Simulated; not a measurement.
# Ionisation potential and electron affinity of MoSO (2H monolayer (Janus))

Aim: where the band edges of MoSO (2H monolayer (Janus)) lie below the vacuum, level by level.

Method: density functionals and G0W0, plane waves, PAW, Coulomb interaction cut off across the vacuum.

This is a report of a sequence of runs, with most program output left out.

### Step 1. The starting structure

The cell holds 3 atoms: 1 Mo, 1 O and 1 S. Cell: a = 3.000 Å, b = 3.000 Å, c = 28.800 Å, α = 90.0°, β = 90.0°, γ = 120.0°. Vacuum lies along c.

The structure was relaxed with PBE. The runs that relaxed it are not among those shown. The Coulomb interaction is cut off across the vacuum.

### Step 2. PBE, 9×9×1 mesh

Levels along a band path, at the cheap level, show where the edges lie and whether the meshes to come will hold them.

This step: DFT, PBE, plane waves, PAW; PAW set soft_1.

File input.yaml:

```yaml
crystal:
  lattice:
    - [3.0000149636, 0.0, 0.0]
    - [-1.5000074818, 2.5980891702, 0.0]
    - [0.0, 0.0, 28.8]
  atoms:
    - { symbol: Mo, position: [0.3333333333, 0.6666666667, 0.5083329186] }
    - { symbol: O, position: [0.6666666667, 0.3333333333, 0.5482210235] }
    - { symbol: S, position: [0.6666666667, 0.3333333333, 0.4517789765] }
  periodic: [true, true, false]
kpoints:
  mp_grid: { grid: [9, 9, 1] }
  band_path:
    path:
      - [0, 0, 0]
      - [0.5, 0, 0]
      - [0.3333333333333, 0.3333333333333, 0]
      - [0, 0, 0]
    npoints: 10
hamiltonian:
  xc: pbe
  pseudopotentials: { kind: paw, paw: { folder: soft_1 } }
scf:
  occupations: { method: fermi_dirac, width: 0.02 }
  n_extra_bands: 5
output:
  eigenvalues: true
  forces: true
  stress: true
  write_density: true
  write_potential: true
  elf: true
  volumetric_format: npy
```

On the command line:

```sh
$ dft run input.yaml --threads 4 --pin off --max-ram 17510MiB --backend cpu --events-out ev --progress --plain --runs-dir out
```

Run time: 4 s. Hardware: 4 threads of Arm Neoverse V2, shared host; peak memory 0.49 GiB; 12 s of CPU time.

Numbers from this step:

```yaml
filled_bands: 13
gap: 1.088 eV
valence_top_at: Γ
conduction_bottom_at: K
least_direct_gap: 2.041 eV
cell_height: 28.80 Å
thickness_between_outer_atoms: 2.778 Å
ionisation_potential_top_face: 6.680 eV
electron_affinity_top_face: 5.592 eV
```

The gap is indirect, with the least direct gap 0.95 eV higher.

Table of planar mean of the electrostatic potential energy by height above the sheet's middle:

| height above the sheet's middle (Å) | planar mean of the electrostatic potential energy (eV) |
| --- | --- |
| -8.0 | -0.882 |
| -7.5 | -0.882 |
| -7.0 | -0.883 |
| -6.5 | -0.883 |
| -6.0 | -0.882 |
| -5.5 | -0.882 |
| -5.0 | -0.884 |
| -4.5 | -0.886 |
| -4.0 | -0.898 |
| -3.5 | -0.957 |
| -3.0 | -1.24 |
| -2.5 | -2.63 |
| -2.0 | -9.23 |
| -1.5 | -16.2 |
| -1.0 | -15.4 |
| -0.5 | -14.6 |
| 0.0 | -25.1 |
| 0.5 | -24.6 |
| 1.0 | -16.5 |
| 1.5 | -10.9 |
| 2.0 | -2.43 |
| 2.5 | 0.452 |
| 3.0 | 0.815 |
| 3.5 | 0.870 |
| 4.0 | 0.879 |
| 4.5 | 0.883 |
| 5.0 | 0.883 |
| 5.5 | 0.882 |
| 6.0 | 0.882 |
| 6.5 | 0.883 |
| 7.0 | 0.883 |
| 7.5 | 0.882 |
| 8.0 | 0.882 |

### Step 3. r2SCAN, 9×9×1 mesh

r2SCAN sits between gradient functionals and hybrids in what it does to gaps, at little more than semilocal cost.

This step: DFT, r2SCAN, plane waves, PAW; PAW set soft_1.

File input.yaml:

```yaml
crystal:
  lattice:
    - [3.0000149636, 0.0, 0.0]
    - [-1.5000074818, 2.5980891702, 0.0]
    - [0.0, 0.0, 28.8]
  atoms:
    - { symbol: Mo, position: [0.3333333333, 0.6666666667, 0.5083329186] }
    - { symbol: O, position: [0.6666666667, 0.3333333333, 0.5482210235] }
    - { symbol: S, position: [0.6666666667, 0.3333333333, 0.4517789765] }
  periodic: [true, true, false]
kpoints:
  mp_grid: { grid: [9, 9, 1] }
  band_path:
    path: [[0.0, 0.0, 0.0], [0.5, 0.0, 0.0], [0.3333333333, 0.3333333333, 0.0]]
    npoints: 1
hamiltonian:
  xc: r2scan
  pseudopotentials: { kind: paw, paw: { folder: soft_1 } }
scf:
  occupations: { method: fixed }
  n_extra_bands: 5
output:
  eigenvalues: true
  forces: true
  stress: true
```

The job ended after 5.8 s (4 threads; peak memory 0.89 GiB).

This step gave:

```
gap                             : 1.180 eV
valence top at                  : Γ
conduction bottom at            : K
least direct gap                : 2.246 eV
cell height                     : 28.80 Å
thickness between outer atoms   : 2.778 Å
ionisation potential (top face) : 6.964 eV
electron affinity (top face)    : 5.784 eV
```

The gap stands +0.09 eV against PBE.

### Step 4. HSE06, 6×6×1 mesh

HSE06 mixes in a quarter of exact exchange at short range. Exchange couples all pairs of k points, which makes a full band path dear, so levels are read on the mesh and at chosen points.

This step: DFT, HSE06, plane waves, PAW; PAW set soft_1.

Changes to input.yaml since step 3:

```diff
@@ -11,3 +11,3 @@
 kpoints:
-  mp_grid: { grid: [9, 9, 1] }
+  mp_grid: { grid: [6, 6, 1] }
   band_path:
@@ -16,3 +16,3 @@
 hamiltonian:
-  xc: r2scan
+  xc: hse06
   pseudopotentials: { kind: paw, paw: { folder: soft_1 } }
@@ -21,5 +21,4 @@
   n_extra_bands: 5
+  convergence: { dr2_threshold: 1.0e-10 }
 output:
   eigenvalues: true
-  forces: true
-  stress: true
```

It took 32 s on 4 threads; peak memory 2.5 GiB; 1.8 min of CPU time.

Numbers from this step:

| Quantity | Value |
| --- | --- |
| gap | 1.635 eV |
| valence top at | Γ |
| conduction bottom at | K |
| least direct gap | 2.696 eV |
| ionisation potential (top face) | 7.419 eV |
| electron affinity (top face) | 5.784 eV |

The gap stands +0.55 eV against PBE.

### Step 5. PBE0, 6×6×1 mesh

PBE0 differs from HSE06 by long-range exchange, so the pair shows what that tail is worth.

This step: DFT, PBE0, plane waves, PAW; PAW set soft_1.

Changes to input.yaml since step 4:

```diff
@@ -16,3 +16,3 @@
 hamiltonian:
-  xc: hse06
+  xc: pbe0
   pseudopotentials: { kind: paw, paw: { folder: soft_1 } }
@@ -21,3 +21,2 @@
   n_extra_bands: 5
-  convergence: { dr2_threshold: 1.0e-10 }
 output:
```

The job ended after 28 s (4 threads; peak memory 2.5 GiB; 1.7 min of CPU time).

Numbers from this step:

```
gap                             : 2.317 eV
valence top at                  : Γ
conduction bottom at            : K
least direct gap                : 3.385 eV
ionisation potential (top face) : 7.784 eV
electron affinity (top face)    : 5.467 eV
```

The gap stands +1.23 eV against PBE.

### Step 6. G0W0@PBE, 84 bands, 6×6×1 mesh

G0W0 replaces the xc potential by the self-energy, built once from these orbitals. Only a window of levels is corrected, while the sums run over the empty bands that the input names. This step takes PAW set soft_1 files.

This step: G0W0 on PBE, plane waves, PAW; PAW set soft_1.

Changes to input.yaml since step 5:

```diff
@@ -12,7 +12,4 @@
   mp_grid: { grid: [6, 6, 1] }
-  band_path:
-    path: [[0.0, 0.0, 0.0], [0.5, 0.0, 0.0], [0.3333333333, 0.3333333333, 0.0]]
-    npoints: 1
 hamiltonian:
-  xc: pbe0
+  xc: pbe
   pseudopotentials: { kind: paw, paw: { folder: soft_1 } }
@@ -20,4 +17,7 @@
   occupations: { method: fixed }
-  n_extra_bands: 5
-output:
-  eigenvalues: true
+gw:
+  n_empty_bands: 71
+  ecut_chi: 27.0
+  qp_bands: [v2, c2]
+  qp_kpoints: band_edges
+  screening: { model: contour_deformation }
```

Wall time 11 s (4 threads); peak memory 0.65 GiB; 35 s of CPU time.

This step gave:

```
bands summed                                 : 84
plane waves in the screening matrix          : 91
G0W0 gap on the mesh                         : 2.120 eV
k of the valence top                         : 0, 0, 0
k of the conduction bottom                   : 0.3333, 0.3333, 0
starting gap on the mesh                     : 1.088 eV
least direct G0W0 gap on the computed points : 2.953 eV
```

The gap on the mesh goes from 1.09 eV to 2.12 eV, a correction of +1.03 eV. Between the two edge states, bare exchange in place of the xc potential would open the gap by 5.92 eV, and correlation takes back 4.89 eV.

### Step 7. G0W0@PBE, 215 bands, 6×6×1 mesh

Bands and screening cutoff are moved together, since each hides the error of the other.

Changes to input.yaml since step 6:

```diff
@@ -18,4 +18,4 @@
 gw:
-  n_empty_bands: 71
-  ecut_chi: 27.0
+  n_empty_bands: 202
+  ecut_chi: 54.0
   qp_bands: [v2, c2]
```

The job ended after 34 s (4 threads; peak memory 1.4 GiB).

Numbers from this step:

```
bands summed                                 : 215
plane waves in the screening matrix          : 197
G0W0 gap on the mesh                         : 1.913 eV
k of the valence top                         : 0, 0, 0
k of the conduction bottom                   : 0.3333, 0.3333, 0
starting gap on the mesh                     : 1.088 eV
least direct G0W0 gap on the computed points : 2.941 eV
```

Against the run with 6×6×1 mesh, 71 empty bands, screening to 27 eV, PAW set soft_1 files, the gap moves by −0.21 eV.

### Step 8. G0W0@PBE, 448 bands, 6×6×1 mesh

Changes to input.yaml since step 7:

```diff
@@ -17,5 +17,6 @@
   occupations: { method: fixed }
+  convergence: { dr2_threshold: 1.0e-10 }
 gw:
-  n_empty_bands: 202
-  ecut_chi: 54.0
+  n_empty_bands: 435
+  ecut_chi: 90.0
   qp_bands: [v2, c2]
```

Run time: 2.7 min. Hardware: 4 threads; peak memory 3.4 GiB; 9.3 min of CPU time.

Numbers from this step:

```yaml
bands_summed: 448
plane_waves_in_the_screening_matrix: 447
g0w0_gap_on_the_mesh: 1.880 eV
k_of_the_valence_top: 0, 0, 0
k_of_the_conduction_bottom: 0.3333, 0.3333, 0
starting_gap_on_the_mesh: 1.088 eV
least_direct_g0w0_gap_on_the_computed_points: 2.946 eV
```

Against the run with 6×6×1 mesh, 202 empty bands, screening to 54 eV, PAW set soft_1 files, the gap moves by −0.03 eV.

### Step 9. G0W0@PBE, 812 bands, 6×6×1 mesh

Changes to input.yaml since step 8:

```diff
@@ -17,6 +17,5 @@
   occupations: { method: fixed }
-  convergence: { dr2_threshold: 1.0e-10 }
 gw:
-  n_empty_bands: 435
-  ecut_chi: 90.0
+  n_empty_bands: 799
+  ecut_chi: 135.0
   qp_bands: [v2, c2]
```

It took 10 min on 4 threads; peak memory 7.7 GiB.

This step gave:

| Quantity | Value |
| --- | --- |
| bands summed | 812 |
| plane waves in the screening matrix | 769 |
| G0W0 gap on the mesh | 1.900 eV |
| k of the valence top | 0, 0, 0 |
| k of the conduction bottom | 0.3333, 0.3333, 0 |
| starting gap on the mesh | 1.088 eV |
| least direct G0W0 gap on the computed points | 2.961 eV |

Against the run with 6×6×1 mesh, 435 empty bands, screening to 90 eV, PAW set soft_1 files, the gap moves by +0.020 eV.

### Step 10. Edges on one scale

Energies in eV below the vacuum level of the top face. Times are wall times on 4 threads of Arm Neoverse V2, shared host, good to a factor of about two.

| level | mesh | ionisation potential | electron affinity | difference | time |
| --- | --- | --- | --- | --- | --- |
| PBE | 9×9×1 | 6.68 | 5.59 | 1.09 | 4 s |
| r2SCAN | 9×9×1 | 6.96 | 5.78 | 1.18 | 5.8 s |
| HSE06 | 6×6×1 | 7.42 | 5.78 | 1.63 | 32 s |
| PBE0 | 6×6×1 | 7.78 | 5.47 | 2.32 | 28 s |
| G0W0@PBE, 84 bands | 6×6×1 | 6.27 | 4.15 | 2.12 | 11 s |
| G0W0@PBE, 215 bands | 6×6×1 | 6.48 | 4.57 | 1.91 | 34 s |
| G0W0@PBE, 448 bands | 6×6×1 | 6.69 | 4.81 | 1.88 | 2.7 min |
| G0W0@PBE, 812 bands | 6×6×1 | 6.85 | 4.95 | 1.90 | 10 min |

### Step 11. What came out

* PBE: IP 6.68 eV, EA 5.59 eV
* r2SCAN: IP 6.96 eV, EA 5.78 eV
* HSE06: IP 7.42 eV, EA 5.78 eV
* PBE0: IP 7.78 eV, EA 5.47 eV
* G0W0@PBE, 812 bands (short of the band limit): IP 6.85 eV, EA 4.95 eV
* estimated G0W0 limit: IP 7.05 eV, EA 5.13 eV
* known limits: not at the basis limit; coarse mesh for a sheet; no spin-orbit coupling

In words: From 84 to 812 bands the ionisation potential grows by +0.58 eV while the gap changes by −0.22 eV. A line in one over the bands estimates limits of 7.05 eV and 5.13 eV; the pair below gives 6.87 eV for the first, so the estimate is still climbing and is likely low. Against PBE, G0W0 at that limit moves the valence edge by −0.37 eV and the conduction edge by +0.47 eV. The sheet has a dipole: the vacuum levels of its two faces differ (by 1.76 eV in one of the runs), so the bottom face's values shift. Absolute G0W0 levels, the valence edge above all, usually converge more slowly with bands than the gap, and all values hold for this one mesh. The mesh in the plane is coarse for a sheet; gap and any exciton binding can still move on denser ones. The many-body steps are scalar-relativistic: spin-orbit coupling is not in them.

[Paths, hosts, dates, memory and timing lines, banners, echoed tables and standing remarks are left out of the program output.]

[Logs are printed without paths, hosts, clocks, repeated set-up lines and the standing remarks that a program may print on its own settings, such as how far it seeks lower states.]

[Runs of the session that timed out or met a known fault of the program may be left out.]

[Cells called generated may have been cut or substituted from an entry of the Crystallography Open Database or the Materials Project.]

[Hosts, paths, dates, database ids (printed as entryN), source tags and the programs' standing remarks are cut or masked in the printed files.]
